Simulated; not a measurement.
**Se on Al(111), fcc start, 2x2 cell: work function, bands and core levels**

Wanted: core-level shifts and unfolded surface bands for Se on Al(111), fcc start, 2x2 cell.

Main program and level: unnamed code; DFT, PBE, plane-wave PAW, default files, scalar-relativistic.

## (1) Starting point

The cell holds 4 atoms: 4 Al. Cell: a = 2.857 Å, b = 2.857 Å, c = 21.997 Å, α = 90.0°, β = 90.0°, γ = 60.0°. It derives from Al. Vacuum lies along c.

## (2) The clean face

The clean face is the reference for what the added atoms change.

Input file input.yaml:

```yaml
crystal:
  lattice:
    - [2.856711396, 0.0, 0.0]
    - [1.428355698, 2.4739846402, 0.0]
    - [0.0, 0.0, 21.9974852626]
  atoms:
    - { symbol: Al, position: [0.0, 0.0, 0.659051937] }
    - { symbol: Al, position: [0.666666667, 0.666666667, 0.553017312] }
    - { symbol: Al, position: [0.333333333, 0.333333333, 0.446982688] }
    - { symbol: Al, position: [0.0, 0.0, 0.340948063] }
kpoints:
  mp_grid: { grid: [18, 18, 1] }
scf:
  occupations: { method: fermi_dirac, width: 0.05 }
  n_extra_bands: 12
hamiltonian:
  xc: pbe
  pseudopotentials: { kind: paw }
output:
  forces: true
  write_potential: true
  volumetric_format: []
  dos:
    projected: true
    de: 0.05
    e_range: [-30, 12]
    method: { smearing: { sigma: 0.1, scheme: gaussian } }
efield:
  axis: 3
  dipole_correction: true
relax:
  f_tol: 0.03
  max_steps: 50
  constraints: [{ sites: [2, 3] }]
```

Command:

```sh
dft run input.yaml --threads 4 --pin off --max-ram 12288MiB --backend cpu --events-out ev --progress --plain --runs-dir out
```

Numbers of over 12 decimals in the logs are rounded to 6 here.

Output:

```text
scf.n_extra_bands = 12 over 6 filled bands (N_el = 12.0): the run solves 18 bands
Engine: dft, aarch64-unknown-linux-gnu
Pseudopotentials: kind: paw
Pseudopotential: Al, paw, valence charge 3, recommended cutoff 420 eV (normal), Al.paw
Functional definition: PBE
  parameter kappa = 0.804
  parameter beta = 0.066725
  exchange = pbe_x(kappa = kappa, mu = beta*pi^2/3)
  correlation = pbe_c(beta = beta)
Crystal: 4 atoms, lattice volume = 155.466 Å³
Basis set: ecut = 420 eV, 3061 PW (Γ), exchange–correlation on 40×40×300 points (8 copies of the dense FFT grid, shifted against one another)
Bands: 18, of which v1, the nominal top of the filled ones, is band 6 counted from 1 (5 counted from 0)
Symmetry: 6 space group operations
k-points: 37 of 324 (time reversal used)
Non-local potential: Al, projectors of the file, l = 0: 2, l = 1: 2, l = 2: 1
PAW form: soft (Blöchl's): semilocal exchange-correlation on the pseudo side does not see the compensation charge
PAW one-centre angular grid: Al, 110 points (default); XC on 64 Gauss nodes
Initial density: superposition of atomic densities (neutral atoms: chi_scale 0, normalization atom), corrected by the library's trained network
Initial wavefunctions: pseudopotential atomic-orbital guess
Functional: x = pbe(κ = 0.804, μ = 0.219515), c = pbe(β = 0.066725)
SCF iter   1: F=—  HF=-2149.258713 eV  |F-HF|=—  |Δ(HF+E_count)|=         —  Δρ=1.41e-3  dr2=3.94e-2  ethr=1.77e-3  p=0.000 e·Å  D=4.05e-14 V/Å  ΔV_dip=-0.00 eV  dr2_dipole=4.36e-8  V_vac-E_F(+/−)=3.98/3.98 eV  ⟨swp⟩=8.9  Hψ=5531  notcnv=0  defer=60
efield: sawtooth ramp at fractional position 0.9500 (placed from the atoms, in the widest stretch of the axis that holds none; the zero of the levels goes with the place), width 0.1000; the density the first Hamiltonian is built on has a dipole p = 0.000 e·Å; the dipole correction subtracts the counter field D = 4.05e-14 V/Å, which shifts the + side's vacuum level by -0.00 eV against the − side's; the planar-averaged density in the ramp window peaks in size at 1.0e-4 e/Å³
preconditioner: auto → LDOS  [metal: Δε(μ)=0.020 eV  Ē_g=9.222 eV  σ=0.050 eV  W_gap=0.10  n_scr=12 (ndim 8)  ℏωp=10.3 eV  f_vac=0.460  D(μ)=2.35/eV (n_scr^D=10)  β→1.0]
SCF iter   2: F=—  HF=-2149.256720 eV  |F-HF|=—  |Δ(HF+E_count)|=   1.99e-3  Δρ=5.84e-4  dr2=1.65e-3  ethr=3.28e-4  p=0.000 e·Å  D=3.69e-7 V/Å  ΔV_dip=-0.00 eV  dr2_dipole=3.10e-8  V_vac-E_F(+/−)=4.06/4.06 eV  ⟨swp⟩=2.3  Hψ=1138  notcnv=0  defer=152
SCF iter   3: F=—  HF=-2149.256719 eV  |F-HF|=—  |Δ(HF+E_count)|=   7.57e-7  Δρ=2.84e-4  dr2=7.99e-4  ethr=1.38e-5  p=-0.000 e·Å  D=-4.84e-7 V/Å  ΔV_dip=0.00 eV  dr2_dipole=4.69e-10  V_vac-E_F(+/−)=4.05/4.05 eV  ⟨swp⟩=2.7  Hψ=806  notcnv=0  defer=154
iter 4 did not close the SCF: its close was put off for the readings that it lacked (scf_convergence_deferred on its scf_iter line)
SCF iter   4: F=-2149.256638 eV  HF=-2149.256644 eV  |F-HF|=6.17e-6  |Δ(HF+E_count)|=   7.53e-5  Δρ=4.38e-5  dr2=1.20e-5  ethr=6.66e-6  p=0.000 e·Å  D=4.98e-8 V/Å  ΔV_dip=-0.00 eV  dr2_dipole=3.73e-11  V_vac-E_F(+/−)=4.05/4.05 eV  ⟨swp⟩=2.0  Hψ=650  notcnv=0  defer=154
iter 5 did not close the SCF: its close was put off for the readings that it lacked (scf_convergence_deferred on its scf_iter line)
SCF iter   5: F=-2149.256645 eV  HF=-2149.256645 eV  |F-HF|=1.73e-7  |Δ(HF+E_count)|=   9.81e-7  Δρ=9.72e-6  dr2=3.26e-7  ethr=1.00e-7  p=0.000 e·Å  D=7.53e-8 V/Å  ΔV_dip=-0.00 eV  dr2_dipole=1.45e-11  V_vac-E_F(+/−)=4.05/4.05 eV  ⟨swp⟩=2.3  Hψ=844  notcnv=0  defer=154
SCF iter   6: F=-2149.256645 eV  HF=-2149.256645 eV  |F-HF|=1.17e-8  |Δ(HF+E_count)|=   2.89e-7  Δρ=2.22e-6  dr2=4.27e-8  ethr=2.71e-9  p=0.000 e·Å  D=3.55e-8 V/Å  ΔV_dip=-0.00 eV  dr2_dipole=1.26e-13  V_vac-E_F(+/−)=4.05/4.05 eV  ⟨swp⟩=13.1  Hψ=4826  notcnv=0
SCF 1 converged in 6 iterations: F = -2149.256645 eV  dr2 = 4.27e-8
  greatest PAW one-centre occupation: 0.464 electrons in one spin orbital (limit 2), on the Al atom at site 3 (counted from 0), in its partial waves of l = 0
relax step   1: F+E_penalty+E_count = -2149.25664547 eV  Δ(F+E_penalty+E_count) = +0.000e0 eV  max|allowed force component| = 1.258e-1 eV/Å  Δτ_max = 0.0000 Å  (6 SCF iters, dr2 threshold 2.25e-5 eV, accepted)
Initial density: handed on by an earlier stage of this run
Initial wavefunctions: those handed on with the density
iter 1 solved again at ethr=1.70e-4 eV; its pass at ethr=3.10e-3 eV (dr2=2.04e-2 eV) is discarded
SCF iter   1: F=—  HF=-2149.260152 eV  |F-HF|=—  |Δ(HF+E_count)|=         —  Δρ=9.79e-4  dr2=2.04e-2  ethr=1.70e-4  p=0.000 e·Å  D=3.51e-8 V/Å  ΔV_dip=-0.00 eV  dr2_dipole=3.78e-3  V_vac-E_F(+/−)=4.04/4.04 eV  ⟨swp⟩=1.9  Hψ=2783  notcnv=0  defer=170
efield: sawtooth ramp at fractional position 0.9500 (handed on by an earlier solve), width 0.1000; the density the first Hamiltonian is built on has a dipole p = 0.000 e·Å; the dipole correction subtracts the counter field D = 3.51e-8 V/Å, which shifts the + side's vacuum level by -0.00 eV against the − side's; the planar-averaged density in the ramp window peaks in size at 3.2e-6 e/Å³
preconditioner: auto → LDOS  [metal: Δε(μ)=0.019 eV  Ē_g=9.219 eV  σ=0.050 eV  W_gap=0.10  n_scr=12 (ndim 8)  ℏωp=10.3 eV  f_vac=0.459  D(μ)=2.31/eV (n_scr^D=10)  β→1.0]
SCF iter   2: F=—  HF=-2149.258723 eV  |F-HF|=—  |Δ(HF+E_count)|=   1.43e-3  Δρ=5.60e-4  dr2=2.00e-3  ethr=1.70e-4  p=-0.000 e·Å  D=-6.16e-5 V/Å  ΔV_dip=0.00 eV  dr2_dipole=4.09e-4  V_vac-E_F(+/−)=4.03/4.03 eV  ⟨swp⟩=2.0  Hψ=657  notcnv=0  defer=170
SCF iter   3: F=—  HF=-2149.258476 eV  |F-HF|=—  |Δ(HF+E_count)|=   2.47e-4  Δρ=2.33e-4  dr2=6.11e-4  ethr=1.67e-5  p=0.000 e·Å  D=1.44e-4 V/Å  ΔV_dip=-0.00 eV  dr2_dipole=5.71e-5  V_vac-E_F(+/−)=4.03/4.03 eV  ⟨swp⟩=2.2  Hψ=835  notcnv=0  defer=170
SCF iter   4: F=—  HF=-2149.258431 eV  |F-HF|=—  |Δ(HF+E_count)|=   4.51e-5  Δρ=2.18e-5  dr2=2.16e-6  ethr=5.09e-6  p=0.000 e·Å  D=1.96e-4 V/Å  ΔV_dip=-0.00 eV  dr2_dipole=7.73e-7  V_vac-E_F(+/−)=4.02/4.03 eV  ⟨swp⟩=1.7  Hψ=652  notcnv=0  defer=170
SCF iter   5: F=-2149.258434 eV  HF=-2149.258434 eV  |F-HF|=2.43e-7  |Δ(HF+E_count)|=   3.20e-6  Δρ=8.48e-6  dr2=4.65e-7  ethr=8.25e-9  p=0.000 e·Å  D=2.20e-4 V/Å  ΔV_dip=-0.00 eV  dr2_dipole=3.28e-9  V_vac-E_F(+/−)=4.02/4.03 eV  ⟨swp⟩=16.1  Hψ=4941  notcnv=0
SCF 2 converged in 5 iterations: F = -2149.258434 eV  dr2 = 4.65e-7
  greatest PAW one-centre occupation: 0.464 electrons in one spin orbital (limit 2), on the Al atom at site 0 (counted from 0), in its partial waves of l = 0
relax step   2: F+E_penalty+E_count = -2149.25843415 eV  Δ(F+E_penalty+E_count) = -1.789e-3 eV  max|allowed force component| = 3.864e-2 eV/Å  Δτ_max = 0.0430 Å  (5 SCF iters, dr2 threshold 9.90e-7 eV, accepted)
SCF iter   1: F=—  HF=-2149.258632 eV  |F-HF|=—  |Δ(HF+E_count)|=         —  Δρ=1.96e-4  dr2=6.71e-4  ethr=3.98e-5  p=0.000 e·Å  D=2.20e-4 V/Å  ΔV_dip=-0.00 eV  dr2_dipole=1.14e-4  V_vac-E_F(+/−)=4.03/4.03 eV  ⟨swp⟩=2.6  Hψ=1719  notcnv=0  defer=166
efield: sawtooth ramp at fractional position 0.9500 (handed on by an earlier solve), width 0.1000; the density the first Hamiltonian is built on has a dipole p = 0.000 e·Å; the dipole correction subtracts the counter field D = 2.20e-4 V/Å, which shifts the + side's vacuum level by -0.00 eV against the − side's; the planar-averaged density in the ramp window peaks in size at 3.0e-6 e/Å³
preconditioner: auto → LDOS  [metal: Δε(μ)=0.036 eV  Ē_g=9.212 eV  σ=0.050 eV  W_gap=0.17  n_scr=12 (ndim 8)  ℏωp=10.3 eV  f_vac=0.460  D(μ)=2.30/eV (n_scr^D=10)  β→1.0]
SCF iter   2: F=—  HF=-2149.258555 eV  |F-HF|=—  |Δ(HF+E_count)|=   7.63e-5  Δρ=1.40e-4  dr2=1.00e-4  ethr=5.59e-6  p=0.000 e·Å  D=2.48e-4 V/Å  ΔV_dip=-0.01 eV  dr2_dipole=1.07e-5  V_vac-E_F(+/−)=4.02/4.03 eV  ⟨swp⟩=1.4  Hψ=1001  notcnv=0  defer=166
SCF iter   3: F=—  HF=-2149.258548 eV  |F-HF|=—  |Δ(HF+E_count)|=   6.91e-6  Δρ=2.71e-5  dr2=1.23e-5  ethr=8.37e-7  p=0.000 e·Å  D=1.56e-4 V/Å  ΔV_dip=-0.00 eV  dr2_dipole=3.28e-6  V_vac-E_F(+/−)=4.02/4.03 eV  ⟨swp⟩=2.5  Hψ=777  notcnv=0  defer=166
SCF iter   4: F=—  HF=-2149.258574 eV  |F-HF|=—  |Δ(HF+E_count)|=   2.55e-5  Δρ=8.01e-6  dr2=1.25e-6  ethr=1.03e-7  p=0.000 e·Å  D=1.22e-4 V/Å  ΔV_dip=-0.00 eV  dr2_dipole=2.57e-7  V_vac-E_F(+/−)=4.02/4.03 eV  ⟨swp⟩=1.5  Hψ=538  notcnv=0  defer=166
SCF iter   5: F=-2149.258574 eV  HF=-2149.258574 eV  |F-HF|=5.14e-9  |Δ(HF+E_count)|=   2.66e-8  Δρ=1.91e-6  dr2=2.39e-8  ethr=8.33e-10  p=0.000 e·Å  D=1.18e-4 V/Å  ΔV_dip=-0.00 eV  dr2_dipole=6.99e-9  V_vac-E_F(+/−)=4.02/4.03 eV  ⟨swp⟩=11.8  Hψ=4067  notcnv=0
SCF 3 converged in 5 iterations: F = -2149.258574 eV  dr2 = 2.39e-8
relax step   3: F+E_penalty+E_count = -2149.25857386 eV  Δ(F+E_penalty+E_count) = -1.397e-4 eV  max|allowed force component| = 3.446e-3 eV/Å  Δτ_max = 0.0055 Å  (5 SCF iters, accepted)
NSCF: frozen V_eff on 37 k-points
the band table was solved once a step of the walk had ended and its energy, with any forces and stress, was formed, with the checks that follow a solve (5969 applications of the Hamiltonian). They found nothing against the state; the energy, forces and stress were not computed again (output.eigenvalues in the input reference)
WARN: The input density's exchange-correlation potential varies sharply where the density is thin. Do not read a vacuum level from v_tot or v_xc, or from such a field of the output density. On a cell that repeats whose density bears no net charge and no dipole along the vacuum's axis use v_es (v_loc + v_h of the components); under efield.dipole_correction with no amplitude use v_es + v_field, which holds any external [...]
SCF converged after 5 iterations
Free energy (F): -2149.258574 eV
Harris-Foulkes:  -2149.258574 eV  (|F-HF|=5.14e-9)
Internal energy: -2149.240118 eV  (E = F + TS)
E sigma→0 (E₀):  -2149.249346 eV
Entropy (-TS):   -0.018456 eV (-4.614 meV/atom)
Fermi energy:    1.109540 eV
Dipole field:    D = -0.000010 V/Å  (p = -0.000008 e·Å, saw-weighted, corrected)
Work function:   Φ+ = 4.0248 eV   Φ− = 4.0246 eV
Levels:          The Fermi level and band energies are counted from a zero that moves with the ramp; work functions are not
--- Per-component energies (eV) ---
  E_band       = -36.810086
  E_kinetic    = 87.737833
  E_local      = -2239.659427  (includes V_loc(G=0)·N_el)
  E_nonlocal   = 41.740702
  E_hartree    = 1100.516777
  E_xc         = -156.907734
  E_vxc        = -113.085475  (∫ρ·V_xc dr)
  E_paw        = -1869.248704  (= ΣΔE_a)
  E_vpaw       = -14.574711  (= ΣTr[D̂ρ^β])
  E_aug_tail   = -0.000009  (compensation charges beyond the density's cutoff)
  E_efield     = 0.000000  (sawtooth field / dipole correction)
  E_vefield    = -0.000002  (∫n·V_field dr)
  E_ewald      = 886.580443
  E_smearing   = -0.018456  (= −TS)
  E_closure    = 0.000000  (closes the sum)
  Σ components = -2149.258574   (vs F -2149.258574, Δ=0.00e0)
--- Forces (eV/Å), atoms counted from 1 ---
  atom   1  Al    -0.00000000    -0.00000000     0.00344611
  atom   2  Al    -0.00000000    -0.00000000    -0.00254952
  atom   3  Al     0.00000000     0.00000000     0.02729545
  atom   4  Al     0.00000000     0.00000000    -0.02816866
  max |Σ_I F_I| component: 2.34e-5 eV/Å
--- Band table (eV; the first three rows and the last of 37) ---
  k-point 0: bands = [... 2 lower, -7.0033, -4.7404, -2.2777, 0.6417, 3.2028, 4.6949, 5.0658, 6.6550, ... 8 higher]
  k-point 1: bands = [... 2 lower, -6.9298, -4.6670, -2.2078, 0.7114, 3.2724, 4.7676, 5.1396, 6.7259, ... 8 higher]
  k-point 2: bands = [... 2 lower, -6.7096, -4.4473, -1.9983, 0.9193, 3.4787, 4.9838, 5.3596, 6.9304, ... 8 higher]
  k-point 36: bands = [... 2 lower, -1.8675, -0.9567, -0.9490, -0.8224, 0.4838, 0.4847, 1.5028, 3.0262, ... 8 higher]
--- Relaxed structure (3 steps of the walk, 3 accepted, 0 SCFs on fresh bases) ---
  F+E_penalty+E_count = -2149.25857386 eV   max|allowed force component| = 3.446e-3 eV/Å
  atoms:
    - { symbol: Al, position: [-1.1031560427384706e-18, 0, 0.657762] }
    - { symbol: Al, position: [0.666667, 0.666667, 0.551293] }
    - { symbol: Al, position: [0.333333, 0.333333, 0.446983] }
    - { symbol: Al, position: [0.0, 0.0, 0.340948] }
```

Run time: 5.3 s. Hardware: 4 threads of Arm Neoverse V2, shared host; peak memory 0.42 GiB; 20 s of CPU time.

Relaxation path:

| step | energy less that of the first step (eV) | largest force component (eV/Å) |
| --- | --- | --- |
| 1 | 0.0000 | 0.1258 |
| 2 | -0.0018 | 0.0386 |
| 3 | -0.0019 | 0.0034 |

Forces are held to the 6 operations that the run works with; a distortion that breaks them can't arise in this run.

The atoms that moved most (Å):

| atom | dx | dy | dz | length |
| --- | --- | --- | --- | --- |
| Al2 | 0.000 | 0.000 | -0.038 | 0.038 |
| Al1 | 0.000 | 0.000 | -0.028 | 0.028 |

The relaxed structure:

```xyz
4
Lattice="2.8567 0.0000 0.0000 1.4284 2.4740 0.0000 0.0000 0.0000 21.9975" Properties=species:S:1:pos:R:3
Al    0.0000    0.0000   14.4691
Al    2.8567    1.6493   12.1271
Al    1.4284    0.8247    9.8325
Al    0.0000    0.0000    7.5000
```

Numbers from this step:

```
free energy                                    : -2149.2586 eV
energy at zero smearing                        : -2149.2493 eV
smearing term TS                               : 0.01846 eV
Fermi energy                                   : 1.110 eV
symmetry operations                            : 6
zero of energy                                 : Fermi level
share of occupied states in no projected shell : 0.0161 of the occupied states in the window
DOS at the Fermi level                         : 2.296 states/eV/cell
work function, upper face                      : 4.024 eV
work function, lower face                      : 4.026 eV
```

The DOS has structure finer than the step of the table below, so its rows give means over 1 eV, whole bins alone (the curve runs from -12.5 to 7.28 eV). Peaks (eV: height): total 2.6: 3.30, 3.0: 3.26, 4.3: 3.81, 5.2: 3.46, 5.7: 3.72, 6.0: 3.90, 6.8: 4.19; Al 3p -2.8: 1.87, -1.6: 1.78, 0.9: 2.19, 2.6: 2.22, 3.0: 2.27, 3.6: 1.97, 4.3: 2.15; Al 3s -5.3: 0.670, 0.0: 0.802, 0.9: 0.725, 1.5: 0.895, 2.3: 0.750, 2.6: 0.697, 3.7: 0.744.

Table of DOS by E, zero at the Fermi level; means over each step; values in states/eV/cell:

| E (eV) | total | Al 3p | Al 3s |
| --- | --- | --- | --- |
| -12 | 0 | 0 | 0 |
| -11 | 0.0944 | 0.0250 | 0.0693 |
| -10 | 0.359 | 0.175 | 0.184 |
| -9 | 0.629 | 0.374 | 0.253 |
| -8 | 0.803 | 0.501 | 0.300 |
| -7 | 0.914 | 0.594 | 0.316 |
| -6 | 0.971 | 0.611 | 0.353 |
| -5 | 1.28 | 0.801 | 0.465 |
| -4 | 1.35 | 0.896 | 0.440 |
| -3 | 1.56 | 1.15 | 0.385 |
| -2 | 1.58 | 1.19 | 0.358 |
| -1 | 1.48 | 0.943 | 0.485 |
| 0 | 1.89 | 1.25 | 0.554 |
| 1 | 1.95 | 1.30 | 0.518 |
| 2 | 1.90 | 1.21 | 0.503 |
| 3 | 2.23 | 1.45 | 0.482 |
| 4 | 2.82 | 1.56 | 0.463 |
| 5 | 2.78 | 1.46 | 0.405 |
| 6 | 3.40 | 1.51 | 0.318 |

Maxima picked by a test of local sharpness, so broad peaks and shoulders can be missing; peaks within 0.45 eV of a curve's cut are left out. Valence peaks, by row, the first 40 of 70 rows:

| photon energy (eV) | binding energy (eV) | height (% of the maximum within 13 eV) | main shell | its share (%) |
| --- | --- | --- | --- | --- |
| 21.2 | 7.65 | 46.51 | Al 3s | 56.84 |
| 21.2 | 7.1 | 50.89 | Al 3s | 54.35 |
| 21.2 | 6.65 | 45.61 | Al 3s | 54.09 |
| 21.2 | 6.15 | 59.1 | Al 3s | 53.02 |
| 21.2 | 5.3 | 74.15 | Al 3s | 56.36 |
| 21.2 | 4.25 | 70.1 | Al 3s | 52.36 |
| 21.2 | 3.7 | 67.93 | Al 3s | 50.74 |
| 21.2 | 3.2 | 74.75 | Al 3p | 55.43 |
| 21.2 | 2.85 | 89.23 | Al 3p | 58.31 |
| 21.2 | 2.4 | 81.93 | Al 3p | 60.08 |
| 21.2 | 2 | 61.96 | Al 3p | 61.53 |
| 21.2 | 1.65 | 92.37 | Al 3p | 58.75 |
| 21.2 | 0.85 | 81.66 | Al 3p | 52.16 |
| 21.2 | 0.15 | 100 | Al 3s | 50.34 |
| 60 | 7.65 | 44.39 | Al 3p | 55.62 |
| 60 | 7.1 | 49.05 | Al 3p | 58.38 |
| 60 | 6.65 | 44.31 | Al 3p | 58.63 |
| 60 | 6.15 | 57.64 | Al 3p | 59.94 |
| 60 | 5.3 | 71.35 | Al 3p | 56.96 |
| 60 | 4.25 | 68.6 | Al 3p | 61.02 |
| 60 | 3.7 | 67.74 | Al 3p | 62.57 |
| 60 | 3.15 | 77.26 | Al 3p | 68.7 |
| 60 | 2.85 | 92.69 | Al 3p | 70.65 |
| 60 | 2.4 | 86.46 | Al 3p | 72.36 |
| 60 | 2 | 66.23 | Al 3p | 73.8 |
| 60 | 1.65 | 96.28 | Al 3p | 71.12 |
| 60 | 0.85 | 82.76 | Al 3p | 65.22 |
| 60 | 0.15 | 100 | Al 3p | 63.15 |
| 400 | 7.65 | 47.24 | Al 3s | 62.62 |
| 400 | 7.1 | 51.39 | Al 3s | 60.25 |
| 400 | 6.65 | 46.03 | Al 3s | 59.99 |
| 400 | 6.15 | 59.49 | Al 3s | 58.96 |
| 400 | 5.3 | 75.23 | Al 3s | 62.18 |
| 400 | 4.25 | 70.45 | Al 3s | 58.33 |
| 400 | 3.7 | 67.99 | Al 3s | 56.75 |
| 400 | 3.2 | 73.7 | Al 3s | 50.59 |
| 400 | 2.85 | 87.38 | Al 3p | 52.34 |
| 400 | 2.4 | 79.87 | Al 3p | 54.16 |
| 400 | 2 | 60.19 | Al 3p | 55.65 |
| 400 | 1.65 | 90.36 | Al 3p | 52.78 |

The planar mean, electrostatic potential oscillates, so the rows of the table below give means over windows of 1 Å about each position, cut where the curve ends. Its maxima inside the range that stand out by 2 % of the span (Å: eV): 8.7: -0.522, 11.0: -0.695, 13.3: -0.506. Its minima: 7.5: -7.29, 9.8: -7.43, 12.2: -7.42, 14.5: -7.28.

From the Fermi level. The planar mean, electrostatic potential by z; means over each step:

| z (Å) | planar mean, electrostatic potential (eV) |
| --- | --- |
| 0 | 4.03 |
| 1 | 4.03 |
| 2 | 4.03 |
| 3 | 4.03 |
| 4 | 4.01 |
| 5 | 3.89 |
| 6 | 2.42 |
| 7 | -5.03 |
| 8 | -5.25 |
| 9 | -3.11 |
| 10 | -6.82 |
| 11 | -2.28 |
| 12 | -6.91 |
| 13 | -2.86 |
| 14 | -5.44 |
| 15 | -4.81 |
| 16 | 2.53 |
| 17 | 3.89 |
| 18 | 4.01 |
| 19 | 4.02 |
| 20 | 4.02 |
| 21 | 4.02 |

Recipe: projected DOS times atomic cross section and asymmetry factor (linear light, 54.7° from the polarisation), occupied states only, Fermi edge at 77 K, a Lorentzian width of 0.05 eV growing by 0.03 eV per eV of binding energy, and a resolution of 0.1 eV. Each atom is damped by exp[−depth/(λ cos θ)], θ = 0° from the normal, λ from the universal curve. Curves are cut 10 eV under the photon energy, above any shell that the free atom's threshold puts out of reach, or at the lower edge of the window: 11.2 eV at 21.2 eV, 12.6 eV at 60 eV, 12.6 eV at 400 eV, 12.6 eV at 1486.7 eV and 12.6 eV at 8047.8 eV. Matrix elements of the solid and inelastic losses aren't modelled, nor non-dipole terms, which matter above 3 keV.

How the area divides among the shells (%):

| shell | 21.2 eV | 60 eV | 400 eV | 1486.7 eV | 8047.8 eV |
| --- | --- | --- | --- | --- | --- |
| Al 3s | 52.1 | 38.8 | 58.0 | 81.2 | 95.4 |
| Al 3p | 47.9 | 61.2 | 42.0 | 18.8 | 4.6 |

At the Fermi level the DOS is 2.30 states/eV a cell, and on the broadened curves Al 3p holds 60 % of the total there.

[end of part 1 of 4]

[Logs are printed without paths, hosts, clocks, repeated set-up lines and the standing remarks that a program may print on its own settings, such as how far it seeks lower states.]

[Hosts, paths, dates, database ids (printed as entryN), source tags and the programs' standing remarks are cut or masked in the printed files.]

[Maps of the electrostatic potential energy from the program leave out the sawtooth potential of an applied field or a dipole correction, so their vacuum need not be flat; work functions include it.]
